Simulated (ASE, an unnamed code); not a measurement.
# 1T-ZrS2 zigzag nanoribbon, bare edges, Se on S sites (110 atoms): a single point

What does DFT give for 1T-ZrS2 zigzag nanoribbon, bare edges, Se on S sites (110 atoms) as built?

Calculated with the unnamed code; Kohn-Sham DFT, PBE, PAW (set soft_2, large core), localised support functions (medium).

## Step 1: The starting structure

The cell holds 110 atoms: 44 Zr, 58 S and 8 Se. Its edges and angles: a = 40.260 Å, b = 19.509 Å, c = 12.920 Å, α = 90.0°, β = 90.0°, γ = 90.0°. It derives from ZrS2 (1T-ZrS2) and ZrSe2. 1T-ZrS2 (a = 3.66 Å), rectangular cell with x along the zigzag direction; strip nominally 10 Å wide, 11 periods, 10 Å of vacuum, 8 of 66 S replaced by Se at random; not relaxed, displaced by a Gaussian of 0.02 Å. Vacuum lies along b and c. The structure repeats along a.

What the set-up can't give: Beside vacuum, support functions can miss their usual error bounds without a warning. The main run has no spin polarisation, so any moments at edges, vacancies or dangling bonds can't form in it. Only the Γ point is sampled, in a cell whose periodic width is 40 Å.

## Step 2: Support functions medium

One self-consistent run at the given positions yields energy and forces.

Input file input.yaml:

```yaml
crystal:
  lattice:
    - [40.26, 0.0, 0.0]
    - [0.0, 19.50896, 0.0]
    - [0.0, 0.0, 12.92]
  atoms:
    - { symbol: Zr, position: [0.99971, 0.2564, 0.50084] }
    - { symbol: S, position: [0.00067, 0.36304, 0.61144] }
    - { symbol: S, position: [0.04505, 0.31087, 0.38374] }
    - { symbol: Zr, position: [0.04558, 0.41975, 0.49847] }
    - { symbol: S, position: [0.04525, 0.52875, 0.61267] }
    - { symbol: S, position: [0.99973, 0.47497, 0.3841] }
    - { symbol: Zr, position: [0.99989, 0.58243, 0.49832] }
    - { symbol: S, position: [0.00085, 0.68924, 0.61362] }
    - { symbol: S, position: [0.04544, 0.63529, 0.38624] }
    - { symbol: Zr, position: [0.04537, 0.74433, 0.50099] }
    - { symbol: Zr, position: [0.09088, 0.2583, 0.50352] }
    - { symbol: S, position: [0.09065, 0.36473, 0.61264] }
    - { symbol: S, position: [0.13588, 0.31064, 0.38722] }
    - { symbol: Zr, position: [0.13624, 0.41803, 0.50067] }
    - { symbol: Se, position: [0.13652, 0.52568, 0.61259] }
    - { symbol: S, position: [0.09187, 0.4736, 0.38742] }
    - { symbol: Zr, position: [0.09076, 0.58212, 0.50052] }
    - { symbol: S, position: [0.09137, 0.68936, 0.61394] }
    - { symbol: Se, position: [0.13685, 0.63649, 0.38708] }
    - { symbol: Zr, position: [0.13703, 0.74535, 0.5005] }
    - { symbol: Zr, position: [0.18178, 0.25586, 0.50288] }
    - { symbol: S, position: [0.18184, 0.36477, 0.61243] }
    - { symbol: S, position: [0.22823, 0.30984, 0.3904] }
    - { symbol: Zr, position: [0.22882, 0.41699, 0.4998] }
    - { symbol: S, position: [0.22755, 0.52886, 0.61449] }
    - { symbol: S, position: [0.18149, 0.47291, 0.38585] }
    - { symbol: Zr, position: [0.18139, 0.58176, 0.49786] }
    - { symbol: S, position: [0.18279, 0.68909, 0.6122] }
    - { symbol: S, position: [0.22596, 0.63546, 0.38773] }
    - { symbol: Zr, position: [0.22727, 0.74484, 0.49967] }
    - { symbol: Zr, position: [0.27222, 0.25697, 0.49766] }
    - { symbol: S, position: [0.27216, 0.36691, 0.61251] }
    - { symbol: S, position: [0.31807, 0.31006, 0.38858] }
    - { symbol: Zr, position: [0.31805, 0.41843, 0.50309] }
    - { symbol: S, position: [0.31805, 0.52703, 0.61434] }
    - { symbol: S, position: [0.27302, 0.4723, 0.38791] }
    - { symbol: Zr, position: [0.27249, 0.58166, 0.50119] }
    - { symbol: S, position: [0.27325, 0.68928, 0.61383] }
    - { symbol: S, position: [0.31794, 0.63509, 0.38772] }
    - { symbol: Zr, position: [0.31892, 0.74336, 0.49945] }
    - { symbol: Zr, position: [0.36406, 0.25769, 0.50134] }
    - { symbol: S, position: [0.36392, 0.36429, 0.61113] }
    - { symbol: S, position: [0.40951, 0.30948, 0.38655] }
    - { symbol: Zr, position: [0.40894, 0.41869, 0.49869] }
    - { symbol: S, position: [0.40931, 0.52592, 0.61382] }
    - { symbol: S, position: [0.36319, 0.47378, 0.38522] }
    - { symbol: Zr, position: [0.36315, 0.58099, 0.49714] }
    - { symbol: S, position: [0.36426, 0.68832, 0.6133] }
    - { symbol: Se, position: [0.40953, 0.63549, 0.38756] }
    - { symbol: Zr, position: [0.409, 0.74359, 0.49967] }
    - { symbol: Zr, position: [0.45463, 0.25712, 0.4996] }
    - { symbol: S, position: [0.45414, 0.36307, 0.61383] }
    - { symbol: S, position: [0.5004, 0.31088, 0.38625] }
    - { symbol: Zr, position: [0.49952, 0.41948, 0.501] }
    - { symbol: Se, position: [0.50107, 0.52747, 0.61491] }
    - { symbol: S, position: [0.45423, 0.47254, 0.38576] }
    - { symbol: Zr, position: [0.45481, 0.58238, 0.50088] }
    - { symbol: S, position: [0.45557, 0.68915, 0.61196] }
    - { symbol: S, position: [0.49935, 0.6352, 0.38931] }
    - { symbol: Zr, position: [0.49966, 0.74419, 0.49919] }
    - { symbol: Zr, position: [0.54545, 0.25575, 0.50154] }
    - { symbol: S, position: [0.54535, 0.3652, 0.61138] }
    - { symbol: S, position: [0.5919, 0.30952, 0.386] }
    - { symbol: Zr, position: [0.59049, 0.41938, 0.50096] }
    - { symbol: S, position: [0.59103, 0.52782, 0.61171] }
    - { symbol: S, position: [0.54538, 0.47254, 0.38801] }
    - { symbol: Zr, position: [0.54507, 0.58318, 0.50017] }
    - { symbol: S, position: [0.54572, 0.68908, 0.61112] }
    - { symbol: Se, position: [0.59073, 0.63551, 0.38938] }
    - { symbol: Zr, position: [0.59041, 0.74429, 0.4986] }
    - { symbol: Zr, position: [0.63694, 0.2577, 0.50318] }
    - { symbol: S, position: [0.63596, 0.36359, 0.61136] }
    - { symbol: Se, position: [0.68254, 0.30959, 0.38502] }
    - { symbol: Zr, position: [0.68204, 0.41893, 0.50081] }
    - { symbol: S, position: [0.68204, 0.52725, 0.61277] }
    - { symbol: Se, position: [0.63693, 0.47315, 0.38693] }
    - { symbol: Zr, position: [0.63546, 0.58212, 0.49826] }
    - { symbol: S, position: [0.63567, 0.69015, 0.61167] }
    [... 26 atom lines left out ...]
    - { symbol: S, position: [0.95431, 0.52502, 0.61428] }
    - { symbol: S, position: [0.909, 0.4735, 0.38652] }
    - { symbol: Zr, position: [0.90882, 0.58251, 0.49764] }
    - { symbol: S, position: [0.90988, 0.69006, 0.60924] }
    - { symbol: S, position: [0.95433, 0.63565, 0.38662] }
    - { symbol: Zr, position: [0.95473, 0.74302, 0.50023] }
kpoints:
  mp_grid: { grid: [1, 1, 1] }
hamiltonian:
  xc: pbe
  pseudopotentials: { kind: paw, core: large }
scf:
  occupations: { method: gaussian, width: 0.025 }
  eigensolver: { kind: { support_functions: { accuracy: medium } } }
  mixing: { beta: 0.2 }
  max_iter: 150
output:
  forces: true
  eigenvalues: true
```

Launch:

```bash
$ dft run input.yaml --threads 8 --pin off --max-ram 15872MiB --backend cpu --events-out ev --progress --plain --runs-dir out
```

Numbers of over 12 decimals in the logs are rounded to 6 here.

Output:

```text
Warning: scf.eigensolver.kind.support_functions: disabling space-group detection — the functions' gradient is summed over unrotated k-points, so no spatial operation reduces the k-mesh or symmetrises the density; time reversal is kept, so that k and −k are solved as one point where they differ and the mesh holds both, and exact exchange and, on two spinor components, a DFT+U term hold to it where the run has them: [...]
settings of this run that can trade accuracy for cost: scf.eigensolver.kind.support_functions [...]
Engine: dft, aarch64-unknown-linux-gnu
Pseudopotentials: kind: paw
Pseudopotential: Zr, paw, valence charge 12, recommended cutoff 420 eV (normal), Zr.paw
Pseudopotential: S, paw, valence charge 6, recommended cutoff 420 eV (normal), S.paw
Pseudopotential: Se, paw, valence charge 6, recommended cutoff 420 eV (normal), Se.paw#standard-large-core
[... 5 lines on functional and potentials left out ...]
Crystal: 110 atoms, lattice volume = 10147.765 Å³
Basis set: ecut = 420 eV, 198393 PW (Γ), exchange–correlation on 540×270×180 points (8 copies of the dense FFT grid, shifted against one another)
Bands: 555, of which v1, the nominal top of the filled ones, is band 462 counted from 1 (461 counted from 0)
Symmetry: 1 space group operations
k-points: 1
[... 7 lines on functional and potentials left out ...]
Initial density: superposition of atomic densities (neutral atoms: chi_scale 0, normalization atom)
Initial wavefunctions: pseudopotential atomic-orbital guess
Functional: x = pbe(κ = 0.804, μ = 0.219515), c = pbe(β = 0.066725)
SCF iter   1: F=—  HF=-257145.688556 eV  |F-HF|=—  |Δ(HF+E_count)|=         —  Δρ=2.51e-2  dr2=5.18e2  ethr=1.00e-1
preconditioner: auto → Resta (q_TF=auto, 1.830 Å⁻¹)  ε∞=9.4  [insulator: Δε(μ)=0.125 eV  Ē_g=5.328 eV  σ=0.025 eV  W_gap=1.00  n_scr=1046 (ndim 8)  ℏωp=7.7 eV  f_vac=0.642  D(μ)=0.22/eV (n_scr^D=0)  ε∞_Penn≈3.1  vacuum switching on, ρ_ref=5.1e-4 e/Å³]
SCF iter   2: F=—  HF=-257159.556596 eV  |F-HF|=—  |Δ(HF+E_count)|=    1.39e1  Δρ=2.04e-2  dr2=1.27e2  ethr=5.61e-2
preconditioner: auto → Resta (q_TF=auto, 1.830 Å⁻¹)  ε∞=4.2  [insulator: Δε(μ)=0.027 eV  Ē_g=6.997 eV  σ=0.025 eV  W_gap=0.55  n_scr=1046 (ndim 8)  ℏωp=8.8 eV  f_vac=0.648  D(μ)=107.37/eV (n_scr^D=448)  ε∞_Penn≈2.6  vacuum switching off (levels at the Fermi level)]
SCF iter   3: F=—  HF=-257150.440110 eV  |F-HF|=—  |Δ(HF+E_count)|=    9.12e0  Δρ=1.60e-2  dr2=9.02e1  ethr=1.38e-2  κ⁻¹=1.0e0(r=1)
SCF iter   4: F=—  HF=-257133.767429 eV  |F-HF|=—  |Δ(HF+E_count)|=    1.67e1  Δρ=7.31e-3  dr2=3.19e1  ethr=9.76e-3  κ⁻¹=4.2e-4(r=2)
SCF iter   5: F=—  HF=-257133.031639 eV  |F-HF|=—  |Δ(HF+E_count)|=   7.36e-1  Δρ=4.93e-3  dr2=1.31e1  ethr=3.45e-3  κ⁻¹=4.9e-4(r=3)
SCF iter   6: F=—  HF=-257131.952049 eV  |F-HF|=—  |Δ(HF+E_count)|=    1.08e0  Δρ=3.83e-3  dr2=4.35e0  ethr=1.42e-3  κ⁻¹=1.7e-4(r=4)
SCF iter   7: F=—  HF=-257131.979715 eV  |F-HF|=—  |Δ(HF+E_count)|=   2.77e-2  Δρ=3.31e-3  dr2=3.51e0  ethr=4.71e-4  κ⁻¹=1.7e-4(r=5)
SCF iter   8: F=—  HF=-257131.771571 eV  |F-HF|=—  |Δ(HF+E_count)|=   2.08e-1  Δρ=1.62e-3  dr2=2.83e0  ethr=3.80e-4  κ⁻¹=4.6e-5(r=6)
SCF iter   9: F=—  HF=-257131.326896 eV  |F-HF|=—  |Δ(HF+E_count)|=   4.45e-1  Δρ=2.31e-3  dr2=1.79e0  ethr=3.07e-4  κ⁻¹=2.3e-5(r=7)
SCF iter  10: F=—  HF=-257131.443154 eV  |F-HF|=—  |Δ(HF+E_count)|=   1.16e-1  Δρ=1.17e-3  dr2=9.94e-1  ethr=1.94e-4  κ⁻¹=5.8e-5(r=7)
[...]
SCF iter  23: F=—  HF=-257131.639748 eV  |F-HF|=—  |Δ(HF+E_count)|=   5.96e-3  Δρ=4.52e-5  dr2=8.85e-4  ethr=1.54e-7  κ⁻¹=1.3e-5(r=7)
SCF iter  24: F=—  HF=-257131.644372 eV  |F-HF|=—  |Δ(HF+E_count)|=   4.62e-3  Δρ=4.35e-5  dr2=4.70e-4  ethr=9.57e-8  κ⁻¹=1.3e-4(r=7)
SCF iter  25: F=—  HF=-257131.646948 eV  |F-HF|=—  |Δ(HF+E_count)|=   2.58e-3  Δρ=3.51e-5  dr2=2.89e-4  ethr=5.09e-8  κ⁻¹=3.1e-5(r=7)
SCF iter  26: F=—  HF=-257131.647985 eV  |F-HF|=—  |Δ(HF+E_count)|=   1.04e-3  Δρ=2.10e-5  dr2=1.81e-4  ethr=3.13e-8  κ⁻¹=1.3e-4(r=7)
SCF iter  27: F=—  HF=-257131.649315 eV  |F-HF|=—  |Δ(HF+E_count)|=   1.33e-3  Δρ=2.35e-5  dr2=2.83e-4  ethr=1.96e-8  κ⁻¹=1.1e-3(r=7)
SCF iter  28: F=—  HF=-257131.649647 eV  |F-HF|=—  |Δ(HF+E_count)|=   3.32e-4  Δρ=1.19e-5  dr2=4.32e-5  ethr=1.96e-8  κ⁻¹=2.7e-4(r=7)
SCF iter  29: F=—  HF=-257131.649794 eV  |F-HF|=—  |Δ(HF+E_count)|=   1.47e-4  Δρ=9.00e-6  dr2=3.44e-5  ethr=4.68e-9  κ⁻¹=1.8e-4(r=7)
SCF iter  30: F=—  HF=-257131.649938 eV  |F-HF|=—  |Δ(HF+E_count)|=   1.44e-4  Δρ=6.09e-6  dr2=1.24e-5  ethr=3.72e-9  κ⁻¹=2.3e-4(r=7)
SCF iter  31: F=—  HF=-257131.650103 eV  |F-HF|=—  |Δ(HF+E_count)|=   1.65e-4  Δρ=4.31e-6  dr2=7.78e-6  ethr=1.34e-9  κ⁻¹=1.0e-4(r=7)
SCF iter  32: F=-257131.650256 eV  HF=-257131.650215 eV  |F-HF|=4.18e-5  |Δ(HF+E_count)|=   1.12e-4  Δρ=2.07e-6  dr2=1.34e-6  ethr=8.42e-10
SCF 1 converged in 32 iterations: F = -257131.653227 eV  dr2 = 1.34e-6
  greatest PAW one-centre occupation: 0.996 electrons in one spin orbital (limit 2), on the Zr atom at site 70 (counted from 0), in its partial waves of l = 0
SCF converged after 32 iterations
Stability not checked: this state was not tested for a lower state beside it, because the mixer in use, unlike msr1, does not test its closes by its own steps (another_mixer; see scf.mixing.algorithm and scf.lower_state_search)
Free energy (F): -257131.653227 eV
Harris-Foulkes:  -257131.653185 eV  (|F-HF|=4.18e-5)
Internal energy: -257131.574981 eV  (E = F + TS)
E sigma→0 (E₀):  -257131.614104 eV
Entropy (-TS):   -0.078246 eV (-0.711 meV/atom)
Fermi energy:    -0.704965 eV
--- Per-component energies (eV) ---
  E_band       = -15563.366360
  E_kinetic    = 21576.609958
  E_local      = -278623.788290  (includes V_loc(G=0)·N_el)
  E_nonlocal   = 5576.878216
  E_softening  = 0.005360  (part of E_nonlocal)
  E_grid_corr  = -0.003862  (part of E_nonlocal)
  E_hartree    = 126924.755120
  E_xc         = -14231.892548
  E_vxc        = -14069.246527  (∫ρ·V_xc dr)
  E_paw        = -182417.222451  (= ΣΔE_a)
  E_vpaw       = -3873.248919  (= ΣTr[D̂ρ^β])
  E_aug_tail   = 0.001175  (compensation charges beyond the density's cutoff)
  E_ewald      = 64063.086807
  E_smearing   = -0.078246  (= −TS)
  E_closure    = -0.000000  (closes the sum)
  E_support_correction = -0.002970  (second-order, or where that is not computed along the SCF)
  E_support_correction_error = 3.0e-4  (of E_support_correction; not in F)
  Σ components = -257131.653227   (vs F -257131.653227, Δ=0.00e0)
--- Forces (eV/Å), atoms counted from 1 ---
  atom   1  Zr     0.10923622     2.06507534    -0.13295591
  atom   2  S     -0.04368086    -1.16123987     0.13669497
  atom   3  S      0.07225946    -0.92031410     0.53413408
  atom   4  Zr    -0.16043178     0.66063800    -0.54984158
  atom   5  S     -0.04915647    -0.18941985     0.16347159
  atom   6  S      0.15219608    -0.18023132     0.04697073
  atom   7  Zr    -0.07064375    -0.94252640     0.42743954
  atom   8  S     -0.06464320     1.18061120    -0.26137675
  atom   9  S      0.00087928     1.52186737    -0.08030131
  atom  10  Zr     0.12127138    -2.27314524    -0.00758033
  atom  11  Zr    -0.09692381     1.89620555    -0.29559108
  atom  12  S     -0.07102280    -1.22011069     0.31647831
  atom  13  S      0.12422601    -1.18481613     0.26261365
  atom  14  Zr     0.25661101    -0.02456532    -1.14661510
[...]
atom 109  S      0.05209951     1.43299436    -0.25783457
  atom 110  Zr     0.20554960    -2.15179269     0.06884142
  max |Σ_I F_I| component: 7.53e-4 eV/Å
--- Band table (eV) ---
  k-point 0: bands = ["-51.0294", "-50.9843", "-50.9652", "-50.9598", [... 469 levels ...], "-0.6008", "-0.5974", "-0.5888", "-0.5767", "-0.5743", "-0.5577", "-0.5531", "-0.5403", "-0.5298", "-0.4169", "-0.4107", "-0.4068"]
settings of this run that can trade accuracy for cost: scf.eigensolver.kind.support_functions [...]
```

Wall time 6.6 min (8 threads of Arm Neoverse V2, shared host); peak memory 9.3 GiB; 51 min of CPU time.

The program notes that the band table was not solved further than the SCF left it, potentials were chosen by core size and it switched symmetry off. Further notices: vacuum switching off with vacuum.

Read from the output:

| Item | Value |
| --- | --- |
| free energy | -257131.6532 eV |
| free energy per atom | -2337.5605 eV/atom |
| SCF cycles | 32 |
| r.m.s. force component | 0.8526 eV/Å |
| longest force | 3.167 eV/Å |
| Fermi energy | -0.705 eV |
| levels partly filled by over 2 per cent | 9 |

Neighbours are counted within 3.02 Å (S-Zr), 3.02 Å (Zr-Se).

Length of the force by element and coordination:

```tsv
element	coordination	atoms	mean length of the force (eV/Å)	spread	least	most
S	all	58	0.947	0.495	0.0907	1.76
Se	all	8	2.38	0.411	1.67	3.17
Zr	all	44	1.61	0.543	0.584	2.49
Zr	3	22	2.02	0.282	1.40	2.49
Zr	6	22	1.20	0.424	0.584	2.26
```

The levels nearest the highest filled one (over half full), pooled over k-points and spins:

```tsv
level less the highest filled one (eV)	occupation
-0.0414	1.99
-0.0277	1.94
-0.0163	1.78
-0.0096	1.61
-0.0057	1.47
0	1.24
0.0074	0.912
0.0076	0.903
0.037	0.074
0.0382	0.064
0.053	0.007
0.0578	0.003
```

## Step 3: Local order

Bonds and neighbours are counted at the geometry of the runs.

Normalised to the volume that the atoms fill. Pair distribution functions g(r), in bins of 0.2 Å:

```tsv
r (Å)	total	S-S	S-Zr	S-Se	Zr-Zr	Zr-Se	Se-Se
2.40	0.07	0.00	0.18	0.00	0.00	0.00	0.00
2.60	4.51	0.00	9.40	0.00	0.00	9.53	0.00
2.80	0.00	0.00	0.00	0.00	0.00	0.00	0.00
3.00	0.00	0.00	0.00	0.00	0.00	0.00	0.00
3.20	0.00	0.00	0.00	0.00	0.00	0.00	0.00
3.40	0.00	0.00	0.00	0.00	0.00	0.00	0.00
3.60	3.87	7.32	0.00	8.18	7.35	0.00	6.50
3.80	0.18	0.32	0.00	0.14	0.48	0.00	0.00
4.00	0.00	0.00	0.00	0.00	0.00	0.00	0.00
4.20	0.00	0.00	0.00	0.00	0.00	0.00	0.00
4.40	1.09	0.00	2.33	0.00	0.00	1.85	0.00
4.60	0.25	0.00	0.44	0.00	0.00	1.16	0.00
4.80	0.00	0.00	0.00	0.00	0.00	0.00	0.00
5.00	0.02	0.04	0.00	0.08	0.00	0.00	1.12
5.20	0.36	1.00	0.00	0.98	0.00	0.00	1.08
5.40	0.00	0.00	0.00	0.00	0.00	0.00	0.00
5.60	0.00	0.00	0.00	0.00	0.00	0.00	0.00
5.80	1.41	0.00	2.93	0.00	0.00	2.98	0.00
6.00	0.00	0.00	0.00	0.00	0.00	0.00	0.00
6.20	0.26	0.71	0.00	0.61	0.07	0.00	0.00
6.40	1.00	1.82	0.00	2.23	2.02	0.00	0.72
6.60	0.00	0.00	0.00	0.00	0.00	0.00	0.00
6.80	0.00	0.00	0.00	0.00	0.00	0.00	0.00
7.00	0.00	0.00	0.00	0.00	0.00	0.00	0.00
7.20	0.10	0.19	0.00	0.15	0.23	0.00	0.55
7.40	0.46	0.69	0.00	0.67	1.33	0.00	0.53
7.60	0.02	0.00	0.04	0.00	0.00	0.00	0.00
7.80	0.65	0.00	1.35	0.00	0.00	1.40	0.00
```

Bonds by pair of elements; cutoffs follow the first minimum of g(r), held within bounds set by covalent radii, and pairs that aren't listed don't count as bonded:

```tsv
pair A-B	cutoff (Å)	bonds	mean length (Å)	spread (Å)	shortest (Å)	B about A	A about B
S-Zr	3.02	174	2.57	0.028	2.47	3	3.96
Zr-Se	3.02	24	2.57	0.025	2.51	0.545	3
```

How many atoms have how many bonded neighbours:

```tsv
element	mean	3	6
S	3	58	0
Se	3	8	0
Zr	4.5	22	22
```

Bond angles, per cent of each kind in bins of 5°:

```tsv
angle (°)	S-Zr-S	Zr-S-Zr	S-Zr-Se	Zr-Se-Zr
85–90	44.0	14.4	47.8	16.7
90–95	39.3	85.6	36.7	83.3
95–100	0.0	0.0	0.0	0.0
100–105	0.0	0.0	0.0	0.0
105–110	0.0	0.0	0.0	0.0
110–115	0.0	0.0	0.0	0.0
115–120	0.0	0.0	0.0	0.0
120–125	0.0	0.0	0.0	0.0
125–130	0.0	0.0	0.0	0.0
130–135	0.0	0.0	0.0	0.0
135–140	0.0	0.0	0.0	0.0
140–145	0.0	0.0	0.0	0.0
145–150	0.0	0.0	0.0	0.0
150–155	0.0	0.0	0.0	0.0
155–160	0.0	0.0	0.0	0.0
160–165	0.0	0.0	0.0	0.0
165–170	0.0	0.0	0.0	0.0
170–175	0.0	0.0	0.0	0.0
175–180	16.7	0.0	15.6	0.0
```

Bond angles (no mean is given where the spread exceeds 20°):

```tsv
angle	count	mean (°)	spread (°)
S-Zr-S	300	-	-
Zr-S-Zr	174	90.9	0.8
S-Zr-Se	90	-	-
Zr-Se-Zr	24	90.8	0.9
Se-Zr-Se	6	-	-
```

Bond length by coordination (bonds to H left out):

```tsv
element	coordination	atoms	mean bond length (Å)
Zr	3	22	2.57
Zr	6	22	2.57
```

For some of the pairs, g(r) has its first main peak near 3.64 Å (S-S), 2.57 Å (S-Zr), 3.63 Å (S-Se), 3.66 Å (Zr-Zr) and 2.57 Å (Zr-Se). By these cutoffs all S atoms have 3, all Se atoms have 3 and 50 % of Zr atoms have 3 and as many 6 bonded neighbours.

The surroundings of S29, picked at random, nearest first, numbered as they follow in the input and with coordinates relative to it.

```tsv
atom	x	y	z	distance (Å)	bonds	Fx	Fy	Fz (eV/Å)
S29	0.00	0.00	0.00	0.00	3	0.49	1.50	-0.23
Zr27	-1.79	-1.05	1.42	2.52	6	1.56	-1.08	0.68
Zr30	0.05	2.13	1.45	2.58	3	-0.05	-2.27	0.00
Zr37	1.87	-1.05	1.47	2.60	6	-0.18	-0.69	0.33
S28	-1.74	1.05	2.90	3.54	3	-0.05	1.11	-0.10
Se19	-3.59	0.02	-0.01	3.59	3	-0.38	1.56	-2.11
S25	0.06	-2.08	2.93	3.59	3	-0.05	-0.21	-0.06
S38	1.90	1.05	2.92	3.64	3	0.04	1.15	-0.28
S26	-1.79	-3.17	-0.02	3.64	3	0.13	-0.14	0.01
S39	3.70	-0.01	0.00	3.70	3	-0.03	1.41	-0.31
S36	1.89	-3.18	0.00	3.70	3	0.04	0.10	-0.30
```

The column of bonds counts only the pairs S-Zr within 3.02 Å, Zr-Se within 3.02 Å; other neighbours, such as metal atoms beside each other in a compound, aren't counted, and periodic images can show an atom twice.

## Step 4: Outcome

```json
{
  "free energy per atom": "-2337.5605 eV/atom",
  "r.m.s. force component": "0.8526 eV/Å",
  "wall time of the 1 DFT run": "6.6 min"
}
```

What this shows: 9 levels are partly filled, by over 2 % (at Γ alone): no clear gap opens at this level. Levels of broken or missing bonds inside a gap of the host would look the same. By these cutoffs all S atoms have 3, all Se atoms have 3 and 50 % of Zr atoms have 3 and as many 6 bonded neighbours.

**Limits.** The geometry was built by rule, was displaced at random and isn't relaxed at this level: its force components are 0.85 eV/Å r.m.s.

[Logs are printed without paths, hosts, clocks, repeated set-up lines and the standing remarks that a program may print on its own settings, such as how far it seeks lower states.]

[Hosts, paths, dates, database ids (printed as entryN), source tags and the programs' standing remarks are cut or masked in the printed files.]
